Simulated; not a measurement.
**ScAs (model cell, started as CsCl type): following an unstable mode**

Aim: this structure of ScAs (model cell, started as CsCl type) is to be tested for unstable modes, and one is followed downhill.

Method: DFT PBE, scalar-relativistic, plane waves, PAW; PAW set soft_1.

The structure was built from a prototype and need not be the compound's stable phase.

## 1. The structure

It takes space group Pm-3m (No. 221, cubic). Conventional cell: a = 3.390 Å, b = 3.390 Å, c = 3.390 Å, α = 90.00°, β = 90.00°, γ = 90.00°. Sc has 8 As at 2.94 Å nearest. Nearest to As lie 8 Sc at 2.94 Å. Farther neighbours are not listed.

## 2. Phonons on a q mesh

The cell comes from relaxations at this level that are not shown. Stability and thermal properties need the whole zone. Linear response on a 4×4×4 q mesh gives force constants as far as a supercell of that size would.

Contents of input.yaml:

```yaml
crystal:
  lattice:
    - [3.3902362257, 0.0, 0.0]
    - [0.0, 3.3902362257, 0.0]
    - [0.0, 0.0, 3.3902362257]
  atoms:
    - { symbol: Sc, position: [0.0, 0.0, 0.0] }
    - { symbol: As, position: [0.5, 0.5, 0.5] }
kpoints:
  mp_grid: { grid: [12, 12, 12] }
hamiltonian:
  xc: pbe
  pseudopotentials: { kind: paw, paw: { folder: soft_1 } }
scf:
  occupations: { method: methfessel_paxton, width: 0.2 }
output:
  eigenvalues: true
phonons:
  method: dfpt
  qmesh: [4, 4, 4]
  temperatures: { t_max: 1000, t_step: 50 }
  qpath:
    path:
      - [[0.0, 0.0, 0.0], [0.0, 0.5, 0.0], [0.5, 0.5, 0.0], [0.0, 0.0, 0.0], [0.5, 0.5, 0.5], [0.0, 0.5, 0.0]]
      - [[0.5, 0.5, 0.5], [0.5, 0.5, 0.0]]
    npoints: 10
```

On the command line:

```bash
$ dft run input.yaml --threads 4 --pin off --max-ram 10240MiB --backend cpu --events-out ev --progress --plain --runs-dir out
```

Numbers of over 12 decimals in the logs are rounded to 6 here.

The log of the run:

```text
Engine: dft, aarch64-unknown-linux-gnu
Pseudopotentials: kind: paw
Pseudopotential: Sc, paw, valence charge 11, recommended cutoff 420 eV (normal), soft_1/Sc.paw
Pseudopotential: As, paw, valence charge 15, recommended cutoff 420 eV (normal), soft_1/As.paw
Functional definition: PBE
  parameter kappa = 0.804
  parameter beta = 0.066725
  exchange = pbe_x(kappa = kappa, mu = beta*pi^2/3)
  correlation = pbe_c(beta = beta)
Crystal: 2 atoms, lattice volume = 38.966 Å³
Basis set: ecut = 420 eV, 751 PW (Γ), exchange–correlation on 48×48×48 points (8 copies of the dense FFT grid, shifted against one another)
Bands: 17, of which v1, the nominal top of the filled ones, is band 13 counted from 1 (12 counted from 0)
Symmetry: 48 space group operations
k-points: 84 of 1728
Non-local potential: Sc, projectors of the file, l = 0: 3, l = 1: 2, l = 2: 3, l = 3: 1
Non-local potential: As, projectors of the file, l = 0: 2, l = 1: 2, l = 2: 3, l = 3: 1
PAW form: soft (Blöchl's): semilocal exchange-correlation on the pseudo side does not see the compensation charge
PAW one-centre angular grid: Sc, 590 points (default); XC on 64 Gauss nodes
PAW one-centre angular grid: As, 590 points (default); XC on 64 Gauss nodes
Initial density: superposition of atomic densities (chi_scale 0.1, normalization cell, long waves kept (reshape's long-wave potential 0.00 eV rms))
Initial wavefunctions: pseudopotential atomic-orbital guess
Functional: x = pbe(κ = 0.804, μ = 0.219515), c = pbe(β = 0.066725)
SCF iter   1: F=—  HF=-6994.049105 eV  |F-HF|=—  |Δ(HF+E_count)|=         —  Δρ=4.68e-2  dr2=1.43e0  ethr=3.10e-3  ⟨swp⟩=5.0  Hψ=5850  notcnv=0
preconditioner: auto → none  [metal: Δε(μ)=0.005 eV  Ē_g=5.938 eV  σ=0.200 eV  W_gap=0.02  n_scr=6 (ndim 8)  ℏωp=16.8 eV  f_vac=0.000  D(μ)=3.20/eV (n_scr^D=32)  sad-step TF]
SCF iter   2: F=—  HF=-6993.856387 eV  |F-HF|=—  |Δ(HF+E_count)|=   1.93e-1  S|Δr|=    0.00e0  Δρ=2.90e-2  dr2=5.68e-1  ethr=3.10e-3  ⟨swp⟩=2.0  Hψ=2354  notcnv=0
SCF iter   3: F=—  HF=-6993.742599 eV  |F-HF|=—  |Δ(HF+E_count)|=   1.14e-1  S|Δr|=    0.00e0  Δρ=2.91e-3  dr2=3.18e-3  ethr=2.18e-3  ⟨swp⟩=2.4  Hψ=2326  notcnv=0
SCF iter   4: F=—  HF=-6993.737786 eV  |F-HF|=—  |Δ(HF+E_count)|=   4.81e-3  S|Δr|=    0.00e0  Δρ=1.38e-3  dr2=4.96e-4  ethr=1.22e-5  ⟨swp⟩=2.0  Hψ=2636  notcnv=0
SCF iter   5: F=—  HF=-6993.738312 eV  |F-HF|=—  |Δ(HF+E_count)|=   5.26e-4  S|Δr|=    0.00e0  Δρ=5.05e-4  dr2=8.43e-5  ethr=1.91e-6  ⟨swp⟩=3.0  Hψ=2838  notcnv=0
SCF iter   6: F=—  HF=-6993.738270 eV  |F-HF|=—  |Δ(HF+E_count)|=   4.16e-5  S|Δr|=    0.00e0  Δρ=1.02e-4  dr2=2.69e-6  ethr=3.24e-7  ⟨swp⟩=2.0  Hψ=2540  notcnv=0
SCF iter   7: F=—  HF=-6993.738272 eV  |F-HF|=—  |Δ(HF+E_count)|=   2.00e-6  S|Δr|=    0.00e0  Δρ=8.46e-6  dr2=1.71e-8  ethr=1.04e-8  ⟨swp⟩=2.9  Hψ=2697  notcnv=0
SCF iter   8: F=—  HF=-6993.738272 eV  |F-HF|=—  |Δ(HF+E_count)|=   1.44e-9  S|Δr|=    0.00e0  Δρ=5.88e-7  dr2=1.06e-10  ethr=6.57e-11  ⟨swp⟩=2.9  Hψ=2648  notcnv=0
SCF iter   9: F=-6993.738272 eV  HF=-6993.738272 eV  |F-HF|=9.09e-13  |Δ(HF+E_count)|=  8.37e-11  S|Δr|=    0.00e0  Δρ=2.74e-8  dr2=1.99e-13  ethr=1.00e-12  ⟨swp⟩=5.1  Hψ=6054  notcnv=0
the search or the solves at the SCF's close seem to have found levels that the self-consistency loop had missed (the run counts 1). By its estimate they hold under 1e-12 electrons; where the run keeps them, the occupations were computed again with them
SCF 1 converged in 9 iterations: F = -6993.738272 eV  dr2 = 1.99e-13
  greatest PAW one-centre occupation: 0.999 electrons in one spin orbital (limit 2), on the As atom at site 1 (counted from 0), in its partial waves of l = 2
Initial density: read from a saved state, or passed on in memory by an earlier SCF of this step, an earlier step, the calling program or the single point that the run made first
iter 1 solved again at ethr=1.95e-8 eV; its pass at ethr=3.10e-3 eV (dr2=5.08e-6 eV) is discarded
SCF iter   1: F=—  HF=-6993.738271 eV  |F-HF|=—  |Δ(HF+E_count)|=         —  Δρ=3.39e-7  dr2=2.12e-11  ethr=1.95e-8  ⟨swp⟩=2.9  Hψ=9774  notcnv=0
eigensolver tolerance schedule: the retry pair's looser diagonalisation over-reported the residual by 240026.83 of it (diagonalisation noise at an unbounded share of the residual, at the tolerance the schedule requests for it); recorded, not acted on — ethr = c·dr2/N_el stays at c = 1.0e-1
preconditioner: auto → none  [metal: Δε(μ)=0.032 eV  Ē_g=6.451 eV  σ=0.200 eV  W_gap=0.14  n_scr=6 (ndim 8)  ℏωp=16.8 eV  f_vac=0.000  D(μ)=1.79/eV (n_scr^D=18)]
SCF iter   2: F=—  HF=-6993.738272 eV  |F-HF|=—  |Δ(HF+E_count)|=   1.16e-6  S|Δr|=    0.00e0  Δρ=2.34e-7  dr2=1.26e-11  ethr=1.00e-12  ⟨swp⟩=2.8  Hψ=2831  notcnv=0
SCF iter   3: F=-6993.738272 eV  HF=-6993.738272 eV  |F-HF|=7.28e-12  |Δ(HF+E_count)|=  3.64e-12  S|Δr|=    0.00e0  Δρ=1.29e-7  dr2=3.55e-12  ethr=1.00e-12  ⟨swp⟩=2.5  Hψ=3226  notcnv=0
SCF 2 converged in 3 iterations: F = -6993.738272 eV  dr2 = 3.55e-12
phonons: the bands overlap, so this run is a metal and interpolates without the dipole-dipole term. If the crystal is really an insulator or semiconductor, its LO-TO splitting is missing
NSCF: frozen V_eff on 84 k-points
NSCF: frozen V_eff on 196 k-points
DFPT response loops at q = (0, 0, 0) (fractional): preconditioner auto → Kerker (q_TF=auto, 2.550 Å⁻¹) (partly filled bands, converged f_vac=0.000); β = 1.00, the filter's whole step (`scf.mixing.beta` (0.50) is not read by the response loops under this deck's `scf.mixing.preconditioner`; to damp them name `kerker` or `kerker_dos`, under which they read `scf.mixing.beta`, and type it under 1.00, their step now; both keys bind the ground state too); Broyden in place of MSR1
NSCF: frozen V_eff on 1176 k-points
DFPT response loops at q = (0, 0, 0.25) (fractional): mixed as the last ones told, above
NSCF: frozen V_eff on 686 k-points
DFPT response loops at q = (0, 0, -0.5) (fractional): mixed as the last ones told, above
NSCF: frozen V_eff on 2016 k-points
DFPT response loops at q = (0, 0.25, 0.25) (fractional): mixed as the last ones told, above
NSCF: frozen V_eff on 1176 k-points
DFPT response loops at q = (0, 0.25, -0.5) (fractional): mixed as the last ones told, above
NSCF: frozen V_eff on 686 k-points
DFPT response loops at q = (0, -0.5, -0.5) (fractional): mixed as the last ones told, above
NSCF: frozen V_eff on 1872 k-points
DFPT response loops at q = (0.25, 0.25, 0.25) (fractional): mixed as the last ones told, above
NSCF: frozen V_eff on 2016 k-points
DFPT response loops at q = (0.25, 0.25, -0.5) (fractional): mixed as the last ones told, above
NSCF: frozen V_eff on 1176 k-points
DFPT response loops at q = (0.25, -0.5, -0.5) (fractional): mixed as the last ones told, above
NSCF: frozen V_eff on 392 k-points
DFPT response loops at q = (-0.5, -0.5, -0.5) (fractional): mixed as the last ones told, above
SCF converged after 9 iterations
Stability not checked: this state was not tested for a lower state beside it, because cold or Methfessel-Paxton smearing, or corrected tetrahedra, fill the levels in a way that the test cannot read (fill_not_monotonic; see scf.lower_state_search)
Free energy (F): -6993.738272 eV
Harris-Foulkes:  -6993.738272 eV  (|F-HF|=9.09e-13)
Internal energy: -6993.739837 eV  (E = F + TS)
E sigma→0 (E₀):  -6993.738664 eV
Entropy (-TS):   0.001565 eV (0.783 meV/atom)
Fermi energy:    11.942920 eV
--- Per-component energies (eV) ---
  E_band       = -347.852992
  E_kinetic    = 306.360574
  E_local      = -2544.623522  (includes V_loc(G=0)·N_el)
  E_nonlocal   = -250.652877
  E_hartree    = 1303.693463
  E_xc         = -157.453402
  E_vxc        = -180.915714  (∫ρ·V_xc dr)
  E_paw        = -3004.211859  (= ΣΔE_a)
  E_vpaw       = -285.408410  (= ΣTr[D̂ρ^β])
  E_aug_tail   = 0.000047  (compensation charges beyond the density's cutoff)
  E_ewald      = -2646.852261
  E_smearing   = 0.001565  (= −TS)
  E_closure    = -0.000000  (closes the sum)
  Σ components = -6993.738272   (vs F -6993.738272, Δ=0.00e0)
--- Band table (eV; the first three rows and the last of 84) ---
  k-point 0: bands = [... 9 lower, -0.4392, 11.2674, 11.2674, 12.3125, 12.3125, 12.3125, 14.3139, 14.3139]
  k-point 1: bands = [... 9 lower, -0.3642, 10.6998, 11.3103, 12.1928, 12.1928, 12.4652, 14.3250, 14.4899]
  k-point 2: bands = [... 9 lower, -0.1469, 9.5309, 11.4324, 11.9256, 11.9256, 12.8491, 14.3555, 14.9295]
  k-point 83: bands = [... 9 lower, 3.2478, 7.7583, 7.7583, 7.7583, 15.0178, 15.0178, 15.0178, 15.2683]
--- Phonons (Γ-DFPT): 2 representative perturbations + reference (Σ response iterations 6) ---
  ASR residual: 1.250e-5 → 0.000e0 eV/Å²; symmetrization residual: 2.035e-6 eV/Å²
  ASR residual per site (eV/Å²): 1.25e-5 3.73e-6
  Γ frequencies (cm⁻¹): 0.00 0.00 0.00 116.77 116.77 116.77
--- Phonons (arbitrary-q DFPT): 10 irreducible q on the 4×4×4 mesh ---
  q = [0.0000, 0.0000, 0.0000] (star 1, of the zone-centre solve; hermiticity 2.89e-6, symmetrization 3.55e-11): -0.00 -0.00 0.00 116.77 116.77 116.77
  q = [0.0000, 0.0000, 0.2500] (star 6, 4 solved perturbations in 1848 linear systems a pass and spin channel, the states on 588 of 1728 k-point pairs; hermiticity 1.04e-6, symmetrization 2.09e-12): -94.59 -94.59 86.82 86.82 119.13 151.48
  q = [0.0000, 0.0000, -0.5000] (star 3, 4 solved perturbations in 1078 linear systems a pass and spin channel, the states on 343 of 1728 k-point pairs; hermiticity 1.07e-8, symmetrization 5.76e-9): -139.42 -139.42 51.98 51.98 158.23 192.89
  q = [0.0000, 0.2500, 0.2500] (star 12, 4 solved perturbations in 3108 linear systems a pass and spin channel, the states on 1008 of 1728 k-point pairs; hermiticity 4.14e-7, symmetrization 4.26e-13): -97.35 84.62 88.73 98.66 120.75 172.13
  q = [0.0000, 0.2500, -0.5000] (star 12, 6 solved perturbations on 588 of 1728 k-point pairs; hermiticity 6.76e-7, symmetrization 5.73e-8): -103.44 27.87 89.01 103.07 153.55 200.51
  q = [0.0000, -0.5000, -0.5000] (star 3, 4 solved perturbations in 1078 linear systems a pass and spin channel, the states on 343 of 1728 k-point pairs; hermiticity 6.27e-7, symmetrization 1.45e-11): -138.86 -104.26 79.62 79.62 199.39 199.39
  q = [0.2500, 0.2500, 0.2500] (star 8, 2 solved perturbations on 936 of 1728 k-point pairs; hermiticity 1.00e-7, symmetrization 8.51e-12): 75.82 75.82 101.54 137.63 145.54 145.54
  q = [0.2500, 0.2500, -0.5000] (star 12, 4 solved perturbations in 3108 linear systems a pass and spin channel, the states on 1008 of 1728 k-point pairs; hermiticity 9.19e-7, symmetrization 2.63e-8): 68.41 78.72 100.41 111.86 154.73 199.72
  q = [0.2500, -0.5000, -0.5000] (star 6, 4 solved perturbations in 1848 linear systems a pass and spin channel, the states on 588 of 1728 k-point pairs; hermiticity 4.87e-7, symmetrization 2.87e-9): 70.58 105.85 105.85 115.17 189.45 189.45
  q = [-0.5000, -0.5000, -0.5000] (star 1, 2 solved perturbations on 196 of 1728 k-point pairs; hermiticity 3.96e-10, symmetrization 1.98e-10): 114.85 114.85 114.85 174.89 174.89 174.89
  sum rule: each row above includes the acoustic sum rule's correction from the zone centre's row sums; it moved no ω² by more than (0.27 cm⁻¹)²
  mesh force constants: q→R imaginary residual 2.79e-18; ASR residual 1.250e-5 → 0.000e0 eV/Å²; symmetrization residual 2.665e-15 eV/Å²
  interpolated dispersion: 62 rows × 6 modes
  density of states and harmonic sums: on the 20×20×20 q-mesh, interpolated from the force constants of a 4×4×4 supercell (no non-analytic term)
  largest difference from the sums on the solved wave vectors: F 5.67e-2 eV, S 8.28e-5 and C_V 2.61e-5 eV/K
  zero-point energy: 0.036722 eV/cell   skipped modes (ω ≤ 0): 320, of them read as no rigid motion or as one in doubt: 317 (1.099e0 modes/cell left out, lowest -139.42 cm⁻¹)   left out of the sums: 1.83e-1 of the cell's modes: C_V's classical limit lies that fraction below 3 k_B per atom; for a crystal, a wire or a layer, F and S can be off by more, and a phonons.interpolated_qmesh denser along its periods is the remedy for the sampling
```

Elapsed: 3.6 min, on 4 threads of Arm Neoverse V2, shared host; peak memory 1.9 GiB.

Reading the cycles: dr2 is the Hartree energy of the density residual (eV), the measure of convergence; HF is the Harris–Foulkes estimate of the energy, which meets the free energy F at convergence.

Numbers from this step:

- volume per atom: 19.48 Å³
- gap on the k-mesh: 0 eV
- sum-rule residual before enforcement: 1.25e-5 eV/Å²
- lowest frequency on the path: -139.4 cm⁻¹
- point group: m-3m
- highest frequency on the path or at a solved wavevector: 201.6 cm⁻¹
- highest optical mode at the zone centre (no LO-TO term): 116.8 cm⁻¹
- lowest optical zone-centre mode: 116.8 cm⁻¹
- lowest mode on the q mesh (acoustic modes at Γ apart): -139.4 cm⁻¹

Frequencies (cm⁻¹) solved at each irreducible wavevector; negative means imaginary. Frequencies by wavevector, by row:

```tsv
q in reciprocal lattice units	star	mode 1	mode 2	mode 3	mode 4	mode 5	mode 6
0 0 0	1	0	0	0	116.8	116.8	116.8
0 0 0.25	6	-94.6	-94.6	86.8	86.8	119.1	151.5
0 0 -0.5	3	-139.4	-139.4	52	52	158.2	192.9
0 0.25 0.25	12	-97.3	84.6	88.7	98.7	120.8	172.1
0 0.25 -0.5	12	-103.4	27.9	89	103.1	153.6	200.5
0 -0.5 -0.5	3	-138.9	-104.3	79.6	79.6	199.4	199.4
0.25 0.25 0.25	8	75.8	75.8	101.5	137.6	145.5	145.5
0.25 0.25 -0.5	12	68.4	78.7	100.4	111.9	154.7	199.7
0.25 -0.5 -0.5	6	70.6	105.8	105.8	115.2	189.4	189.4
-0.5 -0.5 -0.5	1	114.8	114.8	114.8	174.9	174.9	174.9
```

Interpolated from a 4×4×4 q mesh. Phonon branches along the path, in cm⁻¹:

```tsv
point	branch 1	branch 2	branch 3	branch 4	branch 5	branch 6
Γ	0	0	0	117	117	117
halfway	-95	-95	87	87	119	152
X	-139	-139	52	52	158	193
halfway	-103	28	89	103	154	200
M	-139	-104	80	80	199	199
halfway	-97	85	89	99	121	172
Γ	0	0	0	117	117	117
halfway	76	76	102	138	146	146
R	115	115	115	175	175	175
halfway	68	79	100	112	155	200
X	-139	-139	52	52	158	193
jump to R	115	115	115	175	175	175
halfway	71	106	106	115	190	190
M	-139	-104	80	80	199	199
```

The phonon branches as a text plot (rows in cm⁻¹):

```
    194 |      ************                       ********   ****
    180 |     *      *   * **              ********       ***
    166 |    *      *     *  *           ** **  ** *      *
    152 |   * ******          *         ****        ****** *
    138 |  * *             **  *     ****         *         *
    123 |** *              **** *****            *
    109 |***        **    *    *** *****   **********     ****
     95 |           ***  *******       *****      * **      * *
     81 |  ***    **  ***    **         *          ** **       **
     67 |     *   *        ** **                    *****    *
     52 | *    *** *                   *                **
     38 |                      **    **
     24 |*                       *  *                 *
     10 |                          *
     -4 |                         **                          *
    -19 |*                *      *  *                *
    -33 | *
    -47 |                       *
    -61 |  *        *
    -75 |         *            *                               *
    -90 |   *        *   *    *                       **      *
   -104 |    *      **********                                  *
   -118 |     *   **  *                                *       *
   -132 |      ***     **                               **      *
         Γ      X      M          Γ            R        X|R     M
```

Symmetry leaves 10 wavevectors to solve. The lowest mode among them, the acoustic zeros apart, lies at q = (0, 0, -0.5) and is imaginary, 139.4i cm⁻¹, so the energy falls along it.

## 3. The mode frozen in, largest atomic shift 0 Å

The mode followed lies at q = (0, 0, -0.5) with frequency 139.4i cm⁻¹ and is 2-fold degenerate, the softest among the wavevectors solved. At small amplitude the distorted cell has space group no. 11 by a symmetry search on the positions. The undistorted cell that holds it gives the zero of energy on the same k mesh.

System of this step: ScAs (model cell, started as CsCl type). The structure is cubic, space group Pm-3m (No. 221). Conventional cell: a = 3.390 Å, b = 3.390 Å, c = 3.390 Å, α = 90.00°, β = 90.00°, γ = 90.00°. Nearest to Sc lie 8 As at 2.94 Å. As has 8 Sc at 2.94 Å nearest. Farther neighbours are not listed.

input.yaml, the sections that differ from step 2:

```yaml
crystal:
  lattice:
    - [3.3902362257, 0.0, 0.0]
    - [0.0, 3.3902362257, 0.0]
    - [0.0, 0.0, 6.7804724514]
  atoms:
    - { symbol: Sc, position: [0.0, 0.0, 0.0] }
    - { symbol: Sc, position: [0.0, 0.0, 0.5] }
    - { symbol: As, position: [0.5, 0.5, 0.25] }
    - { symbol: As, position: [0.5, 0.5, 0.75] }
kpoints:
  mp_grid: { grid: [12, 12, 6] }
output:
  forces: true
  stress: true
  eigenvalues: true
# hamiltonian, scf: as in step 2
# phonons: removed
```

The log of the run:

```text
[...]
Crystal: 4 atoms, lattice volume = 77.933 Å³
Basis set: ecut = 420 eV, 1507 PW (Γ), exchange–correlation on 48×48×96 points (8 copies of the dense FFT grid, shifted against one another)
Bands: 32, of which v1, the nominal top of the filled ones, is band 26 counted from 1 (25 counted from 0)
Symmetry: 32 space group operations
[...]
k-points: 112 of 864
[...]
k-point 0: bands = [... 22 lower, 11.1905, 11.2674, 11.2674, 12.0332, 12.3125, 12.3125, 12.3125, 14.3139, ... 2 higher]
  k-point 1: bands = [... 22 lower, 11.2440, 11.2440, 11.3103, 11.9708, 12.1928, 12.1928, 12.4652, 14.3250, ... 2 higher]
  k-point 2: bands = [... 22 lower, 11.3990, 11.3990, 11.4324, 11.8107, 11.9256, 11.9256, 12.8491, 14.1266, ... 2 higher]
  k-point 111: bands = [... 22 lower, 7.9300, 7.9300, 10.0068, 10.0068, 12.3601, 12.3601, 13.8586, 13.8586, ... 2 higher]
[key lines of the parts left out:]
SCF converged after 8 iterations
Free energy (F): -13987.476545 eV
Fermi energy:    11.942920 eV
P = ⅓ Tr σ = -0.0099 GPa (-0.099 kbar)
```

It took 3 s on 4 threads; peak memory 0.5 GiB.

This step gave:

| Quantity | Value |
| --- | --- |
| pressure | -0.009883 GPa |
| energy from the undistorted cell | 0 meV/atom |

The run ends at a pressure of -0.01 GPa.

## 4. The mode frozen in, largest atomic shift 0.32 Å

The atoms are moved along the unstable eigenvector, the largest shift by 0.32 Å, with the cell fixed.

input.yaml, the sections that differ from step 3:

```yaml
crystal:
  lattice:
    - [3.3902362257, 0.0, 0.0]
    - [0.0, 3.3902362257, 0.0]
    - [0.0, 0.0, 6.7804724514]
  atoms:
    - { symbol: Sc, position: [0.0878724313, 0.0344624878, 0.0] }
    - { symbol: Sc, position: [-0.0878724313, -0.0344624878, 0.5] }
    - { symbol: As, position: [0.5, 0.5, 0.25] }
    - { symbol: As, position: [0.5, 0.5, 0.75] }
# kpoints, hamiltonian, scf, output: as in step 3
```

The log of the run:

```text
[...]
Crystal: 4 atoms, lattice volume = 77.933 Å³
Basis set: ecut = 420 eV, 1507 PW (Γ), exchange–correlation on 48×48×96 points (8 copies of the dense FFT grid, shifted against one another)
Bands: 32, of which v1, the nominal top of the filled ones, is band 26 counted from 1 (25 counted from 0)
Symmetry: 4 space group operations
[...]
k-points: 296 of 864
[...]
k-point 0: bands = [... 22 lower, 11.0649, 11.2955, 11.4362, 11.4876, 12.0935, 12.3466, 13.4747, 13.8103, ... 2 higher]
  k-point 1: bands = [... 22 lower, 10.9867, 11.1067, 11.2042, 11.6698, 11.9721, 12.6819, 13.2491, 14.0184, ... 2 higher]
  k-point 2: bands = [... 22 lower, 10.9672, 11.0433, 11.2359, 11.7089, 12.0149, 12.8556, 13.2008, 14.1934, ... 2 higher]
  k-point 295: bands = [... 22 lower, 7.9436, 7.9436, 9.8341, 9.8341, 12.3327, 12.3327, 13.9743, 13.9743, ... 2 higher]
[key lines of the parts left out:]
SCF converged after 8 iterations
Free energy (F): -13987.586522 eV
Fermi energy:    11.926988 eV
P = ⅓ Tr σ = 1.4133 GPa (14.133 kbar)
```

It took 7.6 s on 4 threads; peak memory 0.78 GiB; 30 s of CPU time.

Numbers from this step:

```
pressure                         : 1.413 GPa
energy from the undistorted cell : -27.55 meV/atom
```

The energy, extrapolated to zero smearing, is -27.55 meV/atom against the undistorted cell.

The run ends at a pressure of 1.41 GPa, with forces up to 0.031 eV/Å.

[end of part 1 of 3]

[Logs are printed without paths, hosts, clocks, repeated set-up lines and the standing remarks that a program may print on its own settings, such as how far it seeks lower states.]

[Hosts, paths, dates, database ids (printed as entryN), source tags and the programs' standing remarks are cut or masked in the printed files.]
